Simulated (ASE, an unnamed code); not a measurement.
## Antifluorite-type Na2S, size series (192 atoms): geometry optimisation

Wanted: the relaxed structure of antifluorite-type Na2S, size series (192 atoms) and its electronic structure.

Calculated with the unnamed code; Kohn-Sham DFT, PBEsol, PAW (set soft_2), plane waves.

## (1) The structure

The cell holds 192 atoms: 64 S and 128 Na. Its edges and angles: a = 13.080 Å, b = 13.080 Å, c = 26.160 Å, α = 90.0°, β = 90.0°, γ = 90.0°. It derives from Na2S (fluorite-type), repeated 2×2×4. Antifluorite-type Na2S (a = 6.54 Å), 2 x 2 x 4 conventional cells; every coordinate displaced by a Gaussian of 0.03 Å.

What the set-up can't give: Sampling is at Γ alone, for a cell whose shortest periodic width is 13 Å.

## (2) Single point at the start

The forces at the start show how far the geometry lies from a minimum of this functional.

input.yaml reads:

```yaml
crystal:
  lattice:
    - [13.08, 0.0, 0.0]
    - [0.0, 13.08, 0.0]
    - [0.0, 0.0, 26.16]
  atoms:
    - { symbol: S, position: [0.00351, 0.00317, 0.99892] }
    - { symbol: Na, position: [0.12425, 0.12701, 0.06205] }
    - { symbol: Na, position: [0.37367, 0.3742, 0.18679] }
    - { symbol: S, position: [0.00116, 0.25339, 0.12504] }
    - { symbol: Na, position: [0.12636, 0.37021, 0.1883] }
    - { symbol: Na, position: [0.3769, 0.12525, 0.06267] }
    - { symbol: S, position: [0.25504, 0.99919, 0.12556] }
    - { symbol: Na, position: [0.3777, 0.12219, 0.18681] }
    - { symbol: Na, position: [0.12238, 0.37448, 0.06207] }
    - { symbol: S, position: [0.25219, 0.254, 0.00019] }
    - { symbol: Na, position: [0.37557, 0.37577, 0.0636] }
    - { symbol: Na, position: [0.12228, 0.12811, 0.1884] }
    - { symbol: S, position: [0.99884, 0.00173, 0.24841] }
    - { symbol: Na, position: [0.12418, 0.12691, 0.31191] }
    - { symbol: Na, position: [0.37613, 0.3764, 0.43628] }
    - { symbol: S, position: [0.99932, 0.25362, 0.37357] }
    - { symbol: Na, position: [0.12475, 0.37659, 0.43689] }
    - { symbol: Na, position: [0.37628, 0.12955, 0.31282] }
    - { symbol: S, position: [0.25024, 0.99854, 0.3748] }
    - { symbol: Na, position: [0.37606, 0.12019, 0.43717] }
    - { symbol: Na, position: [0.12438, 0.37326, 0.3097] }
    - { symbol: S, position: [0.25272, 0.25262, 0.24959] }
    - { symbol: Na, position: [0.37557, 0.37558, 0.31341] }
    - { symbol: Na, position: [0.12508, 0.12589, 0.43761] }
    - { symbol: S, position: [0.99813, 0.99801, 0.50011] }
    - { symbol: Na, position: [0.12137, 0.12591, 0.56324] }
    - { symbol: Na, position: [0.3756, 0.37467, 0.68673] }
    - { symbol: S, position: [0.99645, 0.25293, 0.62591] }
    - { symbol: Na, position: [0.1221, 0.3698, 0.68845] }
    - { symbol: Na, position: [0.37591, 0.12786, 0.56203] }
    - { symbol: S, position: [0.25034, 0.99893, 0.62376] }
    - { symbol: Na, position: [0.3725, 0.12375, 0.6884] }
    [... 154 atom lines left out ...]
    - { symbol: S, position: [0.75351, 0.50166, 0.8749] }
    - { symbol: Na, position: [0.87662, 0.62622, 0.9374] }
    - { symbol: Na, position: [0.62279, 0.87518, 0.81232] }
    - { symbol: S, position: [0.74445, 0.754, 0.75112] }
    - { symbol: Na, position: [0.87748, 0.87546, 0.81109] }
    - { symbol: Na, position: [0.62456, 0.62282, 0.93881] }
kpoints:
  mp_grid: { grid: [1, 1, 1] }
hamiltonian:
  xc: pbesol
scf:
  occupations: { method: fixed }
output:
  forces: true
  stress: true
  populations: intrinsic
  dos:
    method: { smearing: { sigma: 0.1 } }
    de: 0.1
    projected: { site_lists: { Na: [Na], S: [S] } }
  eigenvalues: true
```

Run with:

```console
> dft run input.yaml --threads 8 --pin off --max-ram 15872MiB --backend cpu --events-out ev --progress --plain --runs-dir out
```

Numbers of over 12 decimals in the logs are rounded to 6 here.

What it wrote:

```text
Engine: dft, aarch64-unknown-linux-gnu
Pseudopotentials: kind: paw
Pseudopotential: S, paw, valence charge 6, recommended cutoff 420 eV (normal), S.paw
Pseudopotential: Na, paw, valence charge 9, recommended cutoff 420 eV (normal), Na.paw
Functional definition: PBEsol
  exchange = pbesol_x
  correlation = pbesol_c
Crystal: 192 atoms, lattice volume = 4475.620 Å³
Basis set: ecut = 420 eV, 87423 PW (Γ), exchange–correlation on 180×180×360 points (8 copies of the dense FFT grid, shifted against one another)
Bands: 960, of which v1, the nominal top of the filled ones, is band 768 counted from 1 (767 counted from 0)
Symmetry: 1 space group operations
Space group: P1 (ITA 1), of the structure as read, at distance tolerance 1.6e-4 Å
k-points: 1
Non-local potential: S, projectors of the file, l = 0: 2, l = 1: 2, l = 2: 2
Non-local potential: Na, projectors of the file, l = 0: 3, l = 1: 2, l = 2: 1
PAW form: soft (Blöchl's): semilocal exchange-correlation on the pseudo side does not see the compensation charge
PAW frozen core: S, regenerated for the run's functional, and the local potential with it (the file was generated under x = pbe(κ = 0.804, μ = 0.219515), c = pbe(β = 0.066725))
PAW frozen core: Na, regenerated for the run's functional, and the local potential with it (the file was generated under x = pbe(κ = 0.804, μ = 0.219515), c = pbe(β = 0.066725))
PAW one-centre angular grid: S, 110 points (default); XC on 64 Gauss nodes
PAW one-centre angular grid: Na, 110 points (default); XC on 64 Gauss nodes
Initial density: superposition of atomic densities (neutral atoms: chi_scale 0, normalization atom), corrected by the library's trained network
Initial wavefunctions: pseudopotential atomic-orbital guess
Functional: x = pbesol(κ = 0.804, μ = 0.123457), c = pbesol(β = 0.046)
SCF iter   1: F=—  HF=-245749.620917 eV  |F-HF|=—  |Δ(HF+E_count)|=         —  Δρ=3.84e-3  dr2=1.12e0  ethr=1.77e-3  ⟨swp⟩=4.0  Hψ=2797  notcnv=0  defer=186
preconditioner: auto → Resta (q_TF=auto, 2.283 Å⁻¹)  ε∞=3.0  [insulator: Δε(μ)=2.269 eV  Ē_g=8.925 eV  n_scr=926 (ndim 8)  ℏωp=12.6 eV  f_vac=0.118  ε∞_Penn≈3.0]
SCF iter   2: F=—  HF=-245749.181518 eV  |F-HF|=—  |Δ(HF+E_count)|=   4.39e-1  Δρ=1.21e-3  dr2=1.09e-1  ethr=7.30e-5  ⟨swp⟩=2.0  Hψ=1255  notcnv=0  defer=190
SCF iter   3: F=—  HF=-245749.161814 eV  |F-HF|=—  |Δ(HF+E_count)|=   1.97e-2  Δρ=3.88e-4  dr2=8.95e-3  ethr=7.10e-6  ⟨swp⟩=3.0  Hψ=1544  notcnv=0  defer=190
SCF iter   4: F=—  HF=-245749.164997 eV  |F-HF|=—  |Δ(HF+E_count)|=   3.18e-3  Δρ=1.62e-4  dr2=8.03e-4  ethr=5.83e-7  ⟨swp⟩=3.0  Hψ=1544  notcnv=0  defer=190
SCF iter   5: F=—  HF=-245749.164990 eV  |F-HF|=—  |Δ(HF+E_count)|=   6.89e-6  Δρ=4.18e-5  dr2=1.00e-4  ethr=5.23e-8  ⟨swp⟩=2.0  Hψ=1459  notcnv=0  defer=186
SCF iter   6: F=—  HF=-245749.166035 eV  |F-HF|=—  |Δ(HF+E_count)|=   1.05e-3  Δρ=1.78e-5  dr2=8.20e-6  ethr=6.51e-9  ⟨swp⟩=2.0  Hψ=1414  notcnv=0  defer=186
SCF iter   7: F=—  HF=-245749.166180 eV  |F-HF|=—  |Δ(HF+E_count)|=   1.44e-4  Δρ=2.39e-6  dr2=3.00e-7  ethr=5.34e-10  ⟨swp⟩=2.0  Hψ=1542  notcnv=0  defer=186
SCF iter   8: F=-245749.166180 eV  HF=-245749.166180 eV  |F-HF|=3.80e-8  |Δ(HF+E_count)|=   2.01e-7  Δρ=1.02e-6  dr2=7.00e-8  ethr=6.51e-12  ⟨swp⟩=16.0  Hψ=6680  notcnv=0
SCF 1 converged in 8 iterations: F = -245749.166180 eV  dr2 = 7.00e-8
  greatest PAW one-centre occupation: 0.999 electrons in one spin orbital (limit 2), on the Na atom at site 50 (counted from 0), in its partial waves of l = 0
SCF converged after 8 iterations
Free energy (F): -245749.166180 eV
Harris-Foulkes:  -245749.166180 eV  (|F-HF|=3.80e-8)
Internal energy: -245749.166180 eV  (E = F + TS)
E sigma→0 (E₀):  -245749.166180 eV
Fermi energy:    1.988505 eV
--- Per-component energies (eV) ---
  E_band       = -28241.125284
  E_kinetic    = 22345.010138
  E_local      = -180588.661477  (includes V_loc(G=0)·N_el)
  E_nonlocal   = 16663.580717
  E_hartree    = 65325.768995
  E_xc         = -11121.501210
  E_vxc        = -12020.768628  (∫ρ·V_xc dr)
  E_paw        = -69820.824375  (= ΣΔE_a)
  E_vpaw       = -5291.858515  (= ΣTr[D̂ρ^β])
  E_aug_tail   = -0.002747  (compensation charges beyond the density's cutoff)
  E_ewald      = -88563.501778
  E_core_change = 10.965558  (= ΣΔE_core)
  E_smearing   = -0.000000  (= −TS)
  E_closure    = -0.000000  (closes the sum)
  Σ components = -245749.166180   (vs F -245749.166180, Δ=0.00e0)
--- Forces (eV/Å), atoms counted from 1 ---
  atom   1  S     -0.14333859    -0.09337648     0.07748312
  atom   2  Na     0.13599286    -0.02234112     0.02990942
  atom   3  Na     0.07502236     0.05772478     0.02678972
  atom   4  S     -0.04579292    -0.19311474     0.04351465
  atom   5  Na     0.00510239     0.23611000    -0.09124474
  atom   6  Na    -0.03657382    -0.00764327    -0.02584650
  atom   7  S     -0.27244166     0.04060141    -0.07143025
  atom   8  Na    -0.05992469     0.10065246    -0.00042871
  atom   9  Na     0.12549519     0.05921059     0.04923375
  atom  10  S     -0.12047829    -0.13714747    -0.00915229
  atom  11  Na    -0.07725470     0.07150835    -0.07248703
  atom  12  Na     0.16005578    -0.08985182    -0.10438501
  atom  13  S      0.07094067    -0.04570574     0.17396408
  atom  14  Na     0.07727464    -0.05145048     0.00684396
[...]
atom 191  Na    -0.11434237    -0.03274307     0.07733829
  atom 192  Na     0.03014243     0.01479520    -0.12492578
  max |Σ_I F_I| component: 1.53e-5 eV/Å
--- Stress (GPa, compression-positive) ---
       -0.431719       0.002551       0.012334
        0.002551      -0.431134       0.011195
        0.012334       0.011195      -0.460185
  P = ⅓ Tr σ = -0.4410 GPa (-4.410 kbar)
--- Band table (eV) ---
  k-point 0: bands = ["-48.1872", "-48.1826", "-48.1824", "-48.1780", [... 944 levels ...], "9.2354", "9.2424", "9.2493", "9.2517", "9.2545", "9.2575", "9.2602", "9.2623", "9.2677", "9.2738", "9.2791", "9.2828"]
--- intrinsic populations: 192 sites ---
  site symbol       q [e]
     0      S      7.2405
     1     Na      8.3797
     2     Na      8.3784
[...]
191     Na      8.3801
  spilling = -0.000000 (of n_electrons = 1536.000000)
```

Elapsed: 1.7 min, on 8 threads of Arm Neoverse V2, shared host; peak memory 8.4 GiB.

The column dr2 measures how far the density is from self-consistency, as an energy; F and HF (Harris–Foulkes) agree once it is small.

Numbers from this run:

```yaml
free_energy: -245749.1662 eV
free_energy_per_atom: -1279.9436 eV/atom
scf_cycles: 8
pressure: -0.441 GPa
r_m_s_force_component: 0.09641 eV/Å
longest_force: 0.3906 eV/Å
fermi_energy: 1.989 eV
spacing_of_highest_filled_and_lowest_empty_level: 2.335 eV
```

The r.m.s. force component of 0.096 eV/Å and the pressure of -0.44 GPa set the starting point.

Length of the force by element:

| element | coordination | atoms | mean length of the force (eV/Å) | spread | least | most |
| --- | --- | --- | --- | --- | --- | --- |
| Na | all | 128 | 0.124 | 0.0543 | 0.0184 | 0.337 |
| S | all | 64 | 0.200 | 0.0826 | 0.023 | 0.391 |

## (3) Relaxation

With the cell held, the atoms are moved downhill towards a nearby minimum.

input.yaml, the sections that differ from step 2:

```yaml
output:
  forces: true
relax:
  f_tol: 0.03
  max_steps: 89
# crystal, kpoints, hamiltonian, scf: as in step 2
```

What it wrote:

```text
[...]
Crystal: 192 atoms, lattice volume = 4475.620 Å³
Basis set: ecut = 420 eV, 87423 PW (Γ), exchange–correlation on 180×180×360 points (8 copies of the dense FFT grid, shifted against one another)
Bands: 960, of which v1, the nominal top of the filled ones, is band 768 counted from 1 (767 counted from 0)
Symmetry: 1 space group operations
[...]
k-points: 1
[...]
SCF iter   1: F=—  HF=-245749.645127 eV  |F-HF|=—  |Δ(HF+E_count)|=         —  Δρ=3.84e-3  dr2=1.12e0  ethr=1.77e-3  ⟨swp⟩=4.0  Hψ=2589  notcnv=0  defer=186
[...]
SCF iter   7: F=-245749.166180 eV  HF=-245749.166180 eV  |F-HF|=8.61e-8  |Δ(HF+E_count)|=   5.28e-7  Δρ=2.05e-6  dr2=2.44e-7  ethr=4.03e-10  ⟨swp⟩=3.0  Hψ=2354  notcnv=0
SCF 1 converged in 7 iterations: F = -245749.166180 eV  dr2 = 2.44e-7
[...]
relax step   1: F+E_penalty+E_count = -245749.16617977 eV  Δ(F+E_penalty+E_count) = +0.000e0 eV  max|allowed force component| = 3.161e-1 eV/Å  Δτ_max = 0.0000 Å  (7 SCF iters, dr2 threshold 2.25e-5 eV, accepted)
[...]
relax step   2: F+E_penalty+E_count = -245749.77630345 eV  Δ(F+E_penalty+E_count) = -6.101e-1 eV  max|allowed force component| = 1.021e-1 eV/Å  Δτ_max = 0.1046 Å  (6 SCF iters, dr2 threshold 6.24e-6 eV, accepted)
[...]
relax step   3: F+E_penalty+E_count = -245749.86825430 eV  Δ(F+E_penalty+E_count) = -9.195e-2 eV  max|allowed force component| = 3.735e-3 eV/Å  Δτ_max = 0.0381 Å  (7 SCF iters, accepted)
SCF converged after 7 iterations
Free energy (F): -245749.868254 eV
[...]
Internal energy: -245749.868254 eV  (E = F + TS)
E sigma→0 (E₀):  -245749.868254 eV
Fermi energy:    1.960579 eV
[...]
--- Forces (eV/Å), atoms counted from 1 ---
  atom   1  S     -0.00065778     0.00062236    -0.00024453
  atom   2  Na     0.00043352    -0.00027351    -0.00019380
  atom   3  Na     0.00131114     0.00063302    -0.00069171
  atom   4  S     -0.00243247     0.00147682     0.00076803
  atom   5  Na    -0.00167774    -0.00119190     0.00066458
  atom   6  Na    -0.00080943    -0.00007598    -0.00215142
  atom   7  S     -0.00045580     0.00001177     0.00089226
  atom   8  Na     0.00064405     0.00167310     0.00048544
  atom   9  Na     0.00193575     0.00016427     0.00034170
  atom  10  S      0.00036185    -0.00129265     0.00123996
  atom  11  Na    -0.00153241     0.00285438    -0.00014646
  atom  12  Na     0.00021266     0.00012408    -0.00101296
  atom  13  S      0.00017260    -0.00162064     0.00252448
  atom  14  Na     0.00015981     0.00056257    -0.00087420
[...]
atom 191  Na     0.00150448     0.00171838     0.00141541
  atom 192  Na    -0.00124596     0.00082385     0.00004792
  max |Σ_I F_I| component: 1.27e-4 eV/Å
--- Relaxed structure (3 steps of the walk, 3 accepted, 0 SCFs on fresh bases) ---
  F+E_penalty+E_count = -245749.86825430 eV   max|allowed force component| = 3.735e-3 eV/Å
  atoms:
    - { symbol: S, position: [0.000209471, 0.000230521, 1.000073] }
    - { symbol: Na, position: [0.125264, 0.125273, 0.062548] }
    - { symbol: Na, position: [0.375245, 0.375283, 0.187509] }
    - { symbol: S, position: [0.000326642, 0.250238, 0.125022] }
[...]
- { symbol: Na, position: [0.625257, 0.625146, 0.937491] }
```

It took 2.3 min on 8 threads; peak memory 7.6 GiB.

Relaxation path:

| step | energy less that of the first step (eV) | largest force component (eV/Å) |
| --- | --- | --- |
| 1 | 0.0000 | 0.3161 |
| 2 | -0.6101 | 0.1021 |
| 3 | -0.7021 | 0.0037 |

The atoms that moved most (Å):

| atom | dx | dy | dz | length |
| --- | --- | --- | --- | --- |
| Na38 | 0.032 | -0.084 | -0.078 | 0.118 |
| S190 | 0.072 | -0.051 | -0.029 | 0.093 |
| Na146 | 0.010 | -0.025 | 0.084 | 0.088 |
| Na129 | -0.079 | 0.029 | 0.013 | 0.085 |
| Na29 | 0.038 | 0.070 | -0.024 | 0.083 |
| Na116 | 0.052 | 0.057 | 0.021 | 0.080 |
| S49 | 0.037 | 0.058 | -0.041 | 0.080 |
| S70 | -0.048 | -0.063 | 0.003 | 0.079 |

The relaxation changed the energy by -3.66 meV/atom, and atoms moved by 0.05 Å r.m.s., 0.12 Å at most.

## (4) Structure statistics after relaxation

Bonds before and after, by the cutoffs listed below:

| pair | bonds before | bonds after | mean before (Å) | mean after (Å) | spread before (Å) | spread after (Å) |
| --- | --- | --- | --- | --- | --- | --- |
| Na-S | 512 | 512 | 2.833 | 2.832 | 0.041 | 0.001 |

Density 1.85 g/cm³, 23.31 Å³ an atom.

g(r), total and by pair (bins of 0.1 Å):

| r (Å) | total | Na-Na | Na-S | S-S |
| --- | --- | --- | --- | --- |
| 2.75 | 0.00 | 0.00 | 0.00 | 0.00 |
| 2.85 | 12.40 | 0.00 | 27.90 | 0.00 |
| 2.95 | 0.00 | 0.00 | 0.00 | 0.00 |
| 3.05 | 0.00 | 0.00 | 0.00 | 0.00 |
| 3.15 | 0.00 | 0.00 | 0.00 | 0.00 |
| 3.25 | 6.92 | 15.60 | 0.00 | 0.00 |
| 3.35 | 0.00 | 0.00 | 0.00 | 0.00 |
| 3.45 | 0.00 | 0.00 | 0.00 | 0.00 |
| 3.55 | 0.00 | 0.00 | 0.00 | 0.00 |
| 3.65 | 0.00 | 0.00 | 0.00 | 0.00 |
| 3.75 | 0.00 | 0.00 | 0.00 | 0.00 |
| 3.85 | 0.00 | 0.00 | 0.00 | 0.00 |
| 3.95 | 0.00 | 0.00 | 0.00 | 0.00 |
| 4.05 | 0.00 | 0.00 | 0.00 | 0.00 |
| 4.15 | 0.00 | 0.00 | 0.00 | 0.00 |
| 4.25 | 0.00 | 0.00 | 0.00 | 0.00 |
| 4.35 | 0.00 | 0.00 | 0.00 | 0.00 |
| 4.45 | 0.00 | 0.00 | 0.00 | 0.00 |
| 4.55 | 0.00 | 0.00 | 0.00 | 0.00 |
| 4.65 | 10.40 | 15.60 | 0.00 | 31.20 |
| 4.75 | 0.00 | 0.00 | 0.00 | 0.00 |
| 4.85 | 0.00 | 0.00 | 0.00 | 0.00 |
| 4.95 | 0.00 | 0.00 | 0.00 | 0.00 |
| 5.05 | 0.00 | 0.00 | 0.00 | 0.00 |
| 5.15 | 0.00 | 0.00 | 0.00 | 0.00 |
| 5.25 | 0.00 | 0.00 | 0.00 | 0.00 |
| 5.35 | 0.00 | 0.00 | 0.00 | 0.00 |
| 5.45 | 10.10 | 0.00 | 22.70 | 0.00 |
| 5.55 | 0.00 | 0.00 | 0.00 | 0.00 |
| 5.65 | 3.07 | 6.91 | 0.00 | 0.00 |
| 5.75 | 0.00 | 0.00 | 0.00 | 0.00 |
| 5.85 | 0.00 | 0.00 | 0.00 | 0.00 |
| 5.95 | 0.00 | 0.00 | 0.00 | 0.00 |
| 6.05 | 0.00 | 0.00 | 0.00 | 0.00 |
| 6.15 | 0.00 | 0.00 | 0.00 | 0.00 |
| 6.25 | 0.00 | 0.00 | 0.00 | 0.00 |
| 6.35 | 0.00 | 0.00 | 0.00 | 0.00 |
| 6.45 | 0.00 | 0.00 | 0.00 | 0.00 |
| 6.55 | 2.61 | 3.92 | 0.00 | 7.84 |
| 6.65 | 0.00 | 0.00 | 0.00 | 0.00 |
| 6.75 | 0.00 | 0.00 | 0.00 | 0.00 |
| 6.85 | 0.00 | 0.00 | 0.00 | 0.00 |
| 6.95 | 0.00 | 0.00 | 0.00 | 0.00 |
| 7.05 | 0.00 | 0.00 | 0.00 | 0.00 |

Bonds by pair of elements; cutoffs follow the first minimum of g(r), held within bounds set by covalent radii, and pairs that aren't listed don't count as bonded:

| pair A-B | cutoff (Å) | bonds | mean length (Å) | spread (Å) | shortest (Å) | B about A | A about B |
| --- | --- | --- | --- | --- | --- | --- | --- |
| Na-S | 3.23 | 512 | 2.83 | 0.001 | 2.83 | 4 | 8 |

How many atoms have how many bonded neighbours:

| element | mean | 4 | 8 |
| --- | --- | --- | --- |
| Na | 4 | 128 | 0 |
| S | 8 | 0 | 64 |

Bond angles, per cent of each kind in bins of 5°:

| angle (°) | Na-S-Na | S-Na-S |
| --- | --- | --- |
| 70–75 | 42.9 | 0.0 |
| 75–80 | 0.0 | 0.0 |
| 80–85 | 0.0 | 0.0 |
| 85–90 | 0.0 | 0.0 |
| 90–95 | 0.0 | 0.0 |
| 95–100 | 0.0 | 0.0 |
| 100–105 | 0.0 | 0.0 |
| 105–110 | 42.9 | 100.0 |
| 110–115 | 0.0 | 0.0 |
| 115–120 | 0.0 | 0.0 |
| 120–125 | 0.0 | 0.0 |
| 125–130 | 0.0 | 0.0 |
| 130–135 | 0.0 | 0.0 |
| 135–140 | 0.0 | 0.0 |
| 140–145 | 0.0 | 0.0 |
| 145–150 | 0.0 | 0.0 |
| 150–155 | 0.0 | 0.0 |
| 155–160 | 0.0 | 0.0 |
| 160–165 | 0.0 | 0.0 |
| 165–170 | 0.0 | 0.0 |
| 170–175 | 0.0 | 0.0 |
| 175–180 | 14.3 | 0.0 |

Bond angles (no mean is given where the spread exceeds 20°):

| angle | count | mean (°) | spread (°) |
| --- | --- | --- | --- |
| Na-S-Na | 1792 | - | - |
| S-Na-S | 768 | 110 | 0 |

First main peaks of g(r), for some of the pairs, lie near 3.27 Å (Na-Na), 2.83 Å (Na-S) and 4.63 Å (S-S). By these cutoffs all Na atoms have 4 and all S atoms have 8 bonded neighbours.

(Part 1 of 2 ends here.)

[Logs are printed without paths, hosts, clocks, repeated set-up lines and the standing remarks that a program may print on its own settings, such as how far it seeks lower states.]

[Hosts, paths, dates, database ids (printed as entryN), source tags and the programs' standing remarks are cut or masked in the printed files.]
